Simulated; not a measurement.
## OH on W(110): change of the work function

Wanted: Δφ(θ) for OH/W(110), starting from the hollow site.

Method: plane-wave DFT, RPBE, built-in PAW, in the first sound run; inputs show where later runs differ.

### Step 1. Starting point

The cell holds 4 atoms: 4 W. Its edges and angles: a = 2.737 Å, b = 2.737 Å, c = 24.703 Å, α = 90.0°, β = 90.0°, γ = 70.5°. Vacuum lies along c.

### Step 2. The clean slab

The bare slab comes first, as the zero from which every change is counted. The two lowest layers are held at bulk places and the upper ones relax. The dipole correction removes the false field that a one-sided slab makes across the periodic vacuum, so each face gets a flat vacuum level of its own.

Contents of input.yaml:

```yaml
crystal:
  lattice:
    - [2.2344574285, -1.58, 0.0]
    - [2.2344574285, 1.58, 0.0]
    - [0.0, 0.0, 24.7033722856]
  atoms:
    - { symbol: W, position: [0.0, 0.0, 0.3643227287] }
    - { symbol: W, position: [0.5, 0.5, 0.4547742429] }
    - { symbol: W, position: [0.0, 0.0, 0.5452257571] }
    - { symbol: W, position: [0.5, 0.5, 0.6356772713] }
kpoints:
  mp_grid: { grid: [12, 12, 1] }
hamiltonian:
  xc: rpbe
scf:
  occupations: { method: fermi_dirac, width: 0.1 }
  convergence: { dr2_threshold: 1.0e-08 }
efield:
  axis: 3
  dipole_correction: true
  ramp_position: 0.97
  ramp_width: 0.06
relax:
  f_tol: 0.02
  max_steps: 60
  constraints: [{ sites: [0, 1] }]
output:
  write_potential: true
  write_density: true
  volumetric_format: npy
```

Launch:

```console
$ dft run input.yaml --threads 4 --pin off --max-ram 6144MiB --backend cpu --events-out ev --progress --plain --runs-dir out
```

Numbers of over 12 decimals in the logs are rounded to 6 here.

The program printed:

```text
Engine: dft, aarch64-unknown-linux-gnu
Pseudopotentials: kind: paw
Pseudopotential: W, paw, valence charge 14, recommended cutoff 420 eV (normal), W.paw
Functional definition: RPBE
  parameter kappa = 0.804
  parameter beta = 0.066725
  exchange = rpbe_x(kappa = kappa, mu = beta*pi^2/3)
  correlation = pbe_c(beta = beta)
Crystal: 4 atoms, lattice volume = 174.428 Å³
Basis set: ecut = 420 eV, 3461 PW (Γ), exchange–correlation on 40×40×360 points (8 copies of the dense FFT grid, shifted against one another)
Bands: 34, of which v1, the nominal top of the filled ones, is band 28 counted from 1 (27 counted from 0)
Symmetry: 4 space group operations
k-points: 43 of 144
Non-local potential: W, projectors of the file, l = 0: 3, l = 1: 2, l = 2: 2, l = 3: 1
PAW form: soft (Blöchl's): semilocal exchange-correlation on the pseudo side does not see the compensation charge
PAW frozen core: W, regenerated for the run's functional, and the local potential with it (the file was generated under x = pbe(κ = 0.804, μ = 0.219515), c = pbe(β = 0.066725))
PAW one-centre angular grid: W, 590 points (default); XC on 64 Gauss nodes
Initial density: superposition of atomic densities (neutral atoms: chi_scale 0, normalization atom), corrected by the library's trained network
Initial wavefunctions: pseudopotential atomic-orbital guess
Functional: x = rpbe, c = pbe(β = 0.066725)
SCF iter   1: F=—  HF=-41587.620771 eV  |F-HF|=—  |Δ(HF+E_count)|=         —  Δρ=9.70e-3  dr2=2.02e0  ethr=1.77e-3  p=0.000 e·Å  D=4.83e-14 V/Å  ΔV_dip=-0.00 eV  dr2_dipole=2.65e-7  V_vac-E_F(+/−)=4.97/4.97 eV  ⟨swp⟩=8.0  Hψ=15762  notcnv=0  defer=15
efield: sawtooth ramp at fractional position 0.9700 (set: `efield.ramp_position`, or a place that a band, a saddle search or an elastic batch's reference lends), width 0.0600; the density the first Hamiltonian is built on has a dipole p = 0.000 e·Å; the dipole correction subtracts the counter field D = 4.83e-14 V/Å, which shifts the + side's vacuum level by -0.00 eV against the − side's; the planar-averaged density in the ramp window peaks in size at 1.1e-5 e/Å³
automatic band count: the SCF goes on with 40 bands, as 34 were too few: the levels above may hold too much charge
preconditioner: auto → LDOS  [metal: Δε(μ)=0.017 eV  Ē_g=6.110 eV  σ=0.100 eV  W_gap=0.04  n_scr=16 (ndim 8)  ℏωp=13.8 eV  f_vac=0.562  D(μ)=3.19/eV (n_scr^D=14)  β→1.0]
SCF iter   2: F=—  HF=-41587.534138 eV  |F-HF|=—  |Δ(HF+E_count)|=   8.66e-2  Δρ=3.71e-3  dr2=1.42e-1  ethr=1.77e-3  p=-0.000 e·Å  D=-1.26e-5 V/Å  ΔV_dip=0.00 eV  dr2_dipole=1.33e-7  V_vac-E_F(+/−)=4.78/4.78 eV  ⟨swp⟩=2.0  Hψ=2431  notcnv=0  defer=46
SCF iter   3: F=—  HF=-41587.525508 eV  |F-HF|=—  |Δ(HF+E_count)|=   8.63e-3  Δρ=7.26e-4  dr2=5.01e-3  ethr=2.53e-4  p=-0.000 e·Å  D=-4.51e-6 V/Å  ΔV_dip=0.00 eV  dr2_dipole=1.95e-8  V_vac-E_F(+/−)=4.78/4.78 eV  ⟨swp⟩=2.0  Hψ=2263  notcnv=0  defer=48
SCF iter   4: F=—  HF=-41587.525115 eV  |F-HF|=—  |Δ(HF+E_count)|=   3.93e-4  Δρ=2.22e-4  dr2=3.00e-4  ethr=8.95e-6  p=-0.000 e·Å  D=-2.10e-6 V/Å  ΔV_dip=0.00 eV  dr2_dipole=2.53e-9  V_vac-E_F(+/−)=4.78/4.78 eV  ⟨swp⟩=2.1  Hψ=2196  notcnv=0  defer=48
SCF iter   5: F=—  HF=-41587.525088 eV  |F-HF|=—  |Δ(HF+E_count)|=   2.74e-5  Δρ=8.09e-5  dr2=1.27e-5  ethr=5.36e-7  p=-0.000 e·Å  D=-1.31e-6 V/Å  ΔV_dip=0.00 eV  dr2_dipole=4.08e-10  V_vac-E_F(+/−)=4.77/4.77 eV  ⟨swp⟩=2.8  Hψ=2455  notcnv=0  defer=48
SCF iter   6: F=—  HF=-41587.525084 eV  |F-HF|=—  |Δ(HF+E_count)|=   3.55e-6  Δρ=1.99e-5  dr2=2.72e-6  ethr=2.26e-8  p=-0.000 e·Å  D=-1.98e-7 V/Å  ΔV_dip=0.00 eV  dr2_dipole=5.89e-14  V_vac-E_F(+/−)=4.77/4.77 eV  ⟨swp⟩=3.1  Hψ=2803  notcnv=0  defer=48
SCF iter   7: F=—  HF=-41587.525152 eV  |F-HF|=—  |Δ(HF+E_count)|=   6.82e-5  Δρ=6.80e-6  dr2=1.54e-7  ethr=4.86e-9  p=-0.000 e·Å  D=-3.45e-8 V/Å  ΔV_dip=0.00 eV  dr2_dipole=1.19e-12  V_vac-E_F(+/−)=4.77/4.77 eV  ⟨swp⟩=2.1  Hψ=2255  notcnv=0  defer=46
SCF iter   8: F=—  HF=-41587.525152 eV  |F-HF|=—  |Δ(HF+E_count)|=   1.92e-7  Δρ=2.94e-6  dr2=2.25e-8  ethr=2.75e-10  p=-0.000 e·Å  D=-5.32e-8 V/Å  ΔV_dip=0.00 eV  dr2_dipole=1.23e-13  V_vac-E_F(+/−)=4.77/4.77 eV  ⟨swp⟩=3.3  Hψ=3340  notcnv=0  defer=46
SCF iter   9: F=-41587.525152 eV  HF=-41587.525152 eV  |F-HF|=7.44e-9  |Δ(HF+E_count)|=  1.24e-10  Δρ=9.06e-7  dr2=2.10e-9  ethr=1.79e-11  p=-0.000 e·Å  D=-6.95e-9 V/Å  ΔV_dip=0.00 eV  dr2_dipole=9.83e-15  V_vac-E_F(+/−)=4.77/4.77 eV  ⟨swp⟩=11.2  Hψ=11438  notcnv=0
SCF 1 converged in 9 iterations: F = -41587.525152 eV  dr2 = 2.10e-9
  greatest PAW one-centre occupation: 0.999 electrons in one spin orbital (limit 2), on the W atom at site 0 (counted from 0), in its partial waves of l = 0
relax step   1: F+E_penalty+E_count = -41587.52515233 eV  Δ(F+E_penalty+E_count) = +0.000e0 eV  max|allowed force component| = 6.640e-1 eV/Å  Δτ_max = 0.0000 Å  (9 SCF iters, accepted)
Bands: 40, of which v1, the nominal top of the filled ones, is band 28 counted from 1 (27 counted from 0)
Initial density: handed on by an earlier stage of this run
Initial wavefunctions: those handed on with the density
iter 1 solved again at ethr=2.65e-3 eV; its pass at ethr=3.10e-3 eV (dr2=1.48e0 eV) is discarded
SCF iter   1: F=—  HF=-41587.542060 eV  |F-HF|=—  |Δ(HF+E_count)|=         —  Δρ=1.16e-2  dr2=1.47e0  ethr=2.65e-3  p=-0.000 e·Å  D=-3.48e-7 V/Å  ΔV_dip=0.00 eV  dr2_dipole=3.31e-1  V_vac-E_F(+/−)=4.79/4.79 eV  ⟨swp⟩=1.1  Hψ=7231  notcnv=0  defer=23
efield: sawtooth ramp at fractional position 0.9700 (set: `efield.ramp_position`, or a place that a band, a saddle search or an elastic batch's reference lends), width 0.0600; the density the first Hamiltonian is built on has a dipole p = -0.000 e·Å; the dipole correction subtracts the counter field D = -3.48e-7 V/Å, which shifts the + side's vacuum level by +0.00 eV against the − side's; the planar-averaged density in the ramp window peaks in size at 3.0e-6 e/Å³
preconditioner: auto → LDOS  [metal: Δε(μ)=0.030 eV  Ē_g=6.018 eV  σ=0.100 eV  W_gap=0.07  n_scr=16 (ndim 8)  ℏωp=13.8 eV  f_vac=0.556  D(μ)=3.02/eV (n_scr^D=12)  β→1.0]
SCF iter   2: F=—  HF=-41587.505388 eV  |F-HF|=—  |Δ(HF+E_count)|=   3.67e-2  Δρ=4.59e-3  dr2=1.54e-1  ethr=2.63e-3  p=0.002 e·Å  D=2.09e-3 V/Å  ΔV_dip=-0.05 eV  dr2_dipole=3.81e-4  V_vac-E_F(+/−)=4.70/4.75 eV  ⟨swp⟩=2.0  Hψ=2347  notcnv=0  defer=23
SCF iter   3: F=—  HF=-41587.490952 eV  |F-HF|=—  |Δ(HF+E_count)|=   1.44e-2  Δρ=2.14e-3  dr2=3.59e-2  ethr=2.76e-4  p=0.002 e·Å  D=1.82e-3 V/Å  ΔV_dip=-0.04 eV  dr2_dipole=5.70e-4  V_vac-E_F(+/−)=4.74/4.78 eV  ⟨swp⟩=2.7  Hψ=3360  notcnv=0  defer=47
[...]
SCF iter   2: F=—  HF=-41587.552111 eV  |F-HF|=—  |Δ(HF+E_count)|=   1.78e-2  Δρ=3.30e-3  dr2=9.20e-2  ethr=1.41e-3  p=0.004 e·Å  D=3.86e-3 V/Å  ΔV_dip=-0.10 eV  dr2_dipole=1.13e-3  V_vac-E_F(+/−)=4.70/4.79 eV  ⟨swp⟩=2.0  Hψ=2342  notcnv=0  defer=46
SCF iter   3: F=—  HF=-41587.543036 eV  |F-HF|=—  |Δ(HF+E_count)|=   9.08e-3  Δρ=1.55e-3  dr2=1.77e-2  ethr=1.64e-4  p=0.003 e·Å  D=3.53e-3 V/Å  ΔV_dip=-0.09 eV  dr2_dipole=1.11e-4  V_vac-E_F(+/−)=4.67/4.76 eV  ⟨swp⟩=2.6  Hψ=3238  notcnv=0  defer=48
SCF iter   4: F=—  HF=-41587.539908 eV  |F-HF|=—  |Δ(HF+E_count)|=   3.13e-3  Δρ=2.60e-4  dr2=3.55e-4  ethr=3.17e-5  p=0.003 e·Å  D=2.97e-3 V/Å  ΔV_dip=-0.07 eV  dr2_dipole=3.10e-7  V_vac-E_F(+/−)=4.70/4.77 eV  ⟨swp⟩=2.3  Hψ=2600  notcnv=0  defer=48
SCF iter   5: F=—  HF=-41587.539892 eV  |F-HF|=—  |Δ(HF+E_count)|=   1.54e-5  Δρ=7.86e-5  dr2=3.50e-5  ethr=6.34e-7  p=0.002 e·Å  D=2.37e-3 V/Å  ΔV_dip=-0.06 eV  dr2_dipole=3.90e-6  V_vac-E_F(+/−)=4.71/4.77 eV  ⟨swp⟩=2.8  Hψ=2669  notcnv=0  defer=48
SCF iter   6: F=—  HF=-41587.539882 eV  |F-HF|=—  |Δ(HF+E_count)|=   9.86e-6  Δρ=3.13e-5  dr2=4.42e-6  ethr=6.25e-8  p=0.002 e·Å  D=1.83e-3 V/Å  ΔV_dip=-0.05 eV  dr2_dipole=1.28e-7  V_vac-E_F(+/−)=4.72/4.77 eV  ⟨swp⟩=2.3  Hψ=2404  notcnv=0  defer=48
SCF iter   7: F=—  HF=-41587.539952 eV  |F-HF|=—  |Δ(HF+E_count)|=   6.94e-5  Δρ=1.21e-5  dr2=4.96e-7  ethr=7.90e-9  p=0.002 e·Å  D=1.59e-3 V/Å  ΔV_dip=-0.04 eV  dr2_dipole=8.77e-9  V_vac-E_F(+/−)=4.73/4.77 eV  ⟨swp⟩=2.8  Hψ=2765  notcnv=0  defer=48
SCF iter   8: F=—  HF=-41587.539952 eV  |F-HF|=—  |Δ(HF+E_count)|=   7.77e-8  Δρ=3.94e-6  dr2=7.82e-8  ethr=8.86e-10  p=0.001 e·Å  D=1.55e-3 V/Å  ΔV_dip=-0.04 eV  dr2_dipole=1.91e-9  V_vac-E_F(+/−)=4.73/4.77 eV  ⟨swp⟩=2.5  Hψ=2534  notcnv=0  defer=48
SCF iter   9: F=-41587.539952 eV  HF=-41587.539952 eV  |F-HF|=6.59e-9  |Δ(HF+E_count)|=   5.35e-8  Δρ=1.16e-6  dr2=4.77e-9  ethr=1.79e-11  p=0.001 e·Å  D=1.53e-3 V/Å  ΔV_dip=-0.04 eV  dr2_dipole=3.54e-10  V_vac-E_F(+/−)=4.73/4.77 eV  ⟨swp⟩=9.8  Hψ=12301  notcnv=0
SCF 3 converged in 9 iterations: F = -41587.539952 eV  dr2 = 4.77e-9
relax step   3: F+E_penalty+E_count = -41587.53995182 eV  Δ(F+E_penalty+E_count) = -1.480e-2 eV  max|allowed force component| = 2.781e-2 eV/Å  Δτ_max = 0.0502 Å  (9 SCF iters, accepted)
SCF iter   1: F=—  HF=-41587.540131 eV  |F-HF|=—  |Δ(HF+E_count)|=         —  Δρ=6.01e-4  dr2=3.13e-3  ethr=8.63e-5  p=0.001 e·Å  D=1.53e-3 V/Å  ΔV_dip=-0.04 eV  dr2_dipole=6.02e-4  V_vac-E_F(+/−)=4.73/4.77 eV  ⟨swp⟩=2.0  Hψ=2967  notcnv=0  defer=49
efield: sawtooth ramp at fractional position 0.9700 (set: `efield.ramp_position`, or a place that a band, a saddle search or an elastic batch's reference lends), width 0.0600; the density the first Hamiltonian is built on has a dipole p = 0.001 e·Å; the dipole correction subtracts the counter field D = 1.53e-3 V/Å, which shifts the + side's vacuum level by -0.04 eV against the − side's; the planar-averaged density in the ramp window peaks in size at 1.6e-6 e/Å³
preconditioner: auto → LDOS  [metal: Δε(μ)=0.034 eV  Ē_g=6.051 eV  σ=0.100 eV  W_gap=0.08  n_scr=16 (ndim 8)  ℏωp=13.8 eV  f_vac=0.561  D(μ)=3.09/eV (n_scr^D=14)  β→1.0]
SCF iter   2: F=—  HF=-41587.540024 eV  |F-HF|=—  |Δ(HF+E_count)|=   1.06e-4  Δρ=1.98e-4  dr2=3.66e-4  ethr=5.59e-6  p=0.001 e·Å  D=1.14e-3 V/Å  ΔV_dip=-0.03 eV  dr2_dipole=8.22e-6  V_vac-E_F(+/−)=4.74/4.77 eV  ⟨swp⟩=2.0  Hψ=2340  notcnv=0  defer=49
SCF iter   3: F=—  HF=-41587.539997 eV  |F-HF|=—  |Δ(HF+E_count)|=   2.71e-5  Δρ=8.20e-5  dr2=5.77e-5  ethr=6.53e-7  p=0.001 e·Å  D=1.33e-3 V/Å  ΔV_dip=-0.03 eV  dr2_dipole=1.37e-6  V_vac-E_F(+/−)=4.73/4.77 eV  ⟨swp⟩=2.0  Hψ=2267  notcnv=0  defer=49
SCF iter   4: F=—  HF=-41587.539972 eV  |F-HF|=—  |Δ(HF+E_count)|=   2.49e-5  Δρ=1.89e-5  dr2=1.88e-6  ethr=1.03e-7  p=0.001 e·Å  D=1.27e-3 V/Å  ΔV_dip=-0.03 eV  dr2_dipole=4.55e-8  V_vac-E_F(+/−)=4.73/4.77 eV  ⟨swp⟩=2.6  Hψ=2449  notcnv=0  defer=49
SCF iter   5: F=—  HF=-41587.540042 eV  |F-HF|=—  |Δ(HF+E_count)|=   7.00e-5  Δρ=7.12e-6  dr2=1.38e-7  ethr=3.36e-9  p=0.001 e·Å  D=1.28e-3 V/Å  ΔV_dip=-0.03 eV  dr2_dipole=9.42e-10  V_vac-E_F(+/−)=4.73/4.77 eV  ⟨swp⟩=3.0  Hψ=3085  notcnv=0  defer=49
SCF iter   6: F=—  HF=-41587.540043 eV  |F-HF|=—  |Δ(HF+E_count)|=   1.21e-7  Δρ=3.03e-6  dr2=2.86e-8  ethr=2.47e-10  p=0.001 e·Å  D=1.29e-3 V/Å  ΔV_dip=-0.03 eV  dr2_dipole=1.25e-10  V_vac-E_F(+/−)=4.73/4.77 eV  ⟨swp⟩=2.2  Hψ=2436  notcnv=0  defer=49
SCF iter   7: F=-41587.540043 eV  HF=-41587.540043 eV  |F-HF|=1.69e-9  |Δ(HF+E_count)|=   3.88e-8  Δρ=8.30e-7  dr2=2.75e-9  ethr=1.79e-11  p=0.001 e·Å  D=1.30e-3 V/Å  ΔV_dip=-0.03 eV  dr2_dipole=3.33e-10  V_vac-E_F(+/−)=4.73/4.77 eV  ⟨swp⟩=11.6  Hψ=11349  notcnv=0
SCF 4 converged in 7 iterations: F = -41587.540043 eV  dr2 = 2.75e-9
relax step   4: F+E_penalty+E_count = -41587.54004260 eV  Δ(F+E_penalty+E_count) = -9.078e-5 eV  max|allowed force component| = 1.225e-2 eV/Å  Δτ_max = 0.0093 Å  (7 SCF iters, accepted)
NSCF: frozen V_eff on 43 k-points
the band table was solved once a step of the walk had ended and its energy, with any forces and stress, was formed, with the checks that follow a solve (9041 applications of the Hamiltonian). They found nothing against the state; the energy, forces and stress were not computed again (output.eigenvalues in the input reference)
SCF converged after 7 iterations
Free energy (F): -41587.540043 eV
Harris-Foulkes:  -41587.540043 eV  (|F-HF|=1.69e-9)
Internal energy: -41587.440007 eV  (E = F + TS)
E sigma→0 (E₀):  -41587.490025 eV
Entropy (-TS):   -0.100036 eV (-25.009 meV/atom)
Fermi energy:    5.314475 eV
Dipole field:    D = 0.001329 V/Å  (p = 0.001281 e·Å, saw-weighted, corrected)
Work function:   Φ+ = 4.7333 eV   Φ− = 4.7661 eV
Levels:          The Fermi level and band energies are counted from a zero that moves with the ramp; work functions are not
--- Per-component energies (eV) ---
  E_band       = -1285.417984
  E_kinetic    = 1792.147922
  E_local      = -70730.621359  (includes V_loc(G=0)·N_el)
  E_nonlocal   = 1.191854
  E_hartree    = 34548.431482
  E_xc         = -1064.645913
  E_vxc        = -948.632984  (∫ρ·V_xc dr)
  E_paw        = -34299.610225  (= ΣΔE_a)
  E_vpaw       = -496.366570  (= ΣTr[D̂ρ^β])
  E_aug_tail   = -0.000237  (compensation charges beyond the density's cutoff)
  E_efield     = 0.000001  (sawtooth field / dipole correction)
  E_vefield    = -0.001596  (∫n·V_field dr)
  E_ewald      = 28165.736765
  E_core_change = -0.070297  (= ΣΔE_core)
  E_smearing   = -0.100036  (= −TS)
  E_closure    = -0.000000  (closes the sum)
  Σ components = -41587.540043   (vs F -41587.540043, Δ=0.00e0)
--- Forces (eV/Å), atoms counted from 1 ---
  atom   1  W      0.00000000     0.00000000     0.21661586
  atom   2  W      0.00000000    -0.00000000    -0.20522189
  atom   3  W      0.00000000     0.00000000     0.00084117
  atom   4  W      0.00000000    -0.00000000    -0.01225417
  max |Σ_I F_I| component: 1.90e-5 eV/Å
--- Band table (eV; the first three rows and the last of 43) ---
  k-point 0: bands = [... 24 lower, 3.8659, 3.8856, 4.0823, 4.7203, 4.9200, 5.8168, 6.1491, 7.0649, ... 8 higher]
  k-point 1: bands = [... 24 lower, 3.6952, 3.8635, 4.2282, 4.5948, 4.9722, 5.4113, 6.3706, 6.8920, ... 8 higher]
  k-point 2: bands = [... 24 lower, 3.5238, 3.6431, 4.0741, 4.4636, 5.0229, 5.4389, 6.7644, 6.7839, ... 8 higher]
  k-point 42: bands = [... 24 lower, 3.9200, 5.8589, 5.9338, 6.3548, 6.4708, 6.9665, 7.3369, 8.9370, ... 8 higher]
--- Relaxed structure (4 steps of the walk, 3 accepted, 0 SCFs on fresh bases) ---
  F+E_penalty+E_count = -41587.54004260 eV   max|allowed force component| = 1.225e-2 eV/Å
  atoms:
    - { symbol: W, position: [0.0, 0.0, 0.3643227287] }
    - { symbol: W, position: [0.5, 0.5, 0.4547742429] }
    - { symbol: W, position: [-9.724447473203593e-19, 9.724447473203593e-19, 0.547467] }
    - { symbol: W, position: [0.5, 0.5, 0.636913] }
```

Elapsed: 24 s, on 4 threads of Arm Neoverse V2, shared host; peak memory 0.59 GiB; 95 s of CPU time.

The steps of the relaxation:

```
step  energy less that of the first step (eV)  largest force component (eV/Å)
   1                                   0.0000                          0.6640
   2                                   0.0402                          1.1561
   3                                  -0.0148                          0.0278
   4                                  -0.0149                          0.0123
```

Relaxation step 2 was tried and not accepted.

Forces are held to the 4 operations that the run works with; a distortion that breaks them can't arise in this run.

The atoms that moved most (Å):

```csv
atom,dx,dy,dz,length
W3,0.000,0.000,0.055,0.055
W4,0.000,0.000,0.031,0.031
```

The relaxed structure:

```xyz
4
Lattice="2.2345 -1.5800 0.0000 2.2345 1.5800 0.0000 0.0000 0.0000 24.7034" Properties=species:S:1:pos:R:3
W     0.0000    0.0000    9.0000
W     2.2345    0.0000   11.2345
W     0.0000    0.0000   13.5243
W     2.2345    0.0000   15.7339
```

Numbers from this step:

| Item | Value |
| --- | --- |
| energy at zero smearing | -41587.4900 eV |
| work function, upper face | 4.733 eV |
| work function, lower face | 4.766 eV |
| dipole along the normal | 0.001281 e·Å |
| step between the vacuum levels | -0.03283 eV |

Running mean over 2.234 Å of the planar mean; the ramp of the sawtooth is left out. The electron's electrostatic potential energy less the Fermi level by z:

```csv
z (Å),electron's electrostatic potential energy less the Fermi level (eV)
3.5,4.77
4.0,4.76
4.5,4.76
5.0,4.75
5.5,4.72
6.0,4.62
6.5,4.28
7.0,3.17
7.5,-0.246
8.0,-5.84
8.5,-10.6
9.0,-12.3
9.5,-12.5
10.0,-12.6
10.5,-12.7
11.0,-12.8
11.5,-12.7
12.0,-12.4
12.5,-12.3
13.0,-12.5
13.5,-12.8
14.0,-12.9
14.5,-12.9
15.0,-12.8
15.5,-12.5
16.0,-11.7
16.5,-8.38
17.0,-2.76
17.5,1.91
18.0,3.89
18.5,4.48
19.0,4.66
19.5,4.71
20.0,4.73
20.5,4.73
21.0,4.73
21.5,4.73
```

The relaxation took 4 steps and lowered the energy by 0.015 eV; the largest force on the free atoms ends at 0.012 eV/Å.

The work function of the upper face is 4.73 eV.

[end of part 1 of 5]

[Logs are printed without paths, hosts, clocks, repeated set-up lines and the standing remarks that a program may print on its own settings, such as how far it seeks lower states.]

[Hosts, paths, dates, database ids (printed as entryN), source tags and the programs' standing remarks are cut or masked in the printed files.]

[Maps of the electrostatic potential energy from the program leave out the sawtooth potential of an applied field or a dipole correction, so their vacuum need not be flat; planar profiles and work functions include it.]
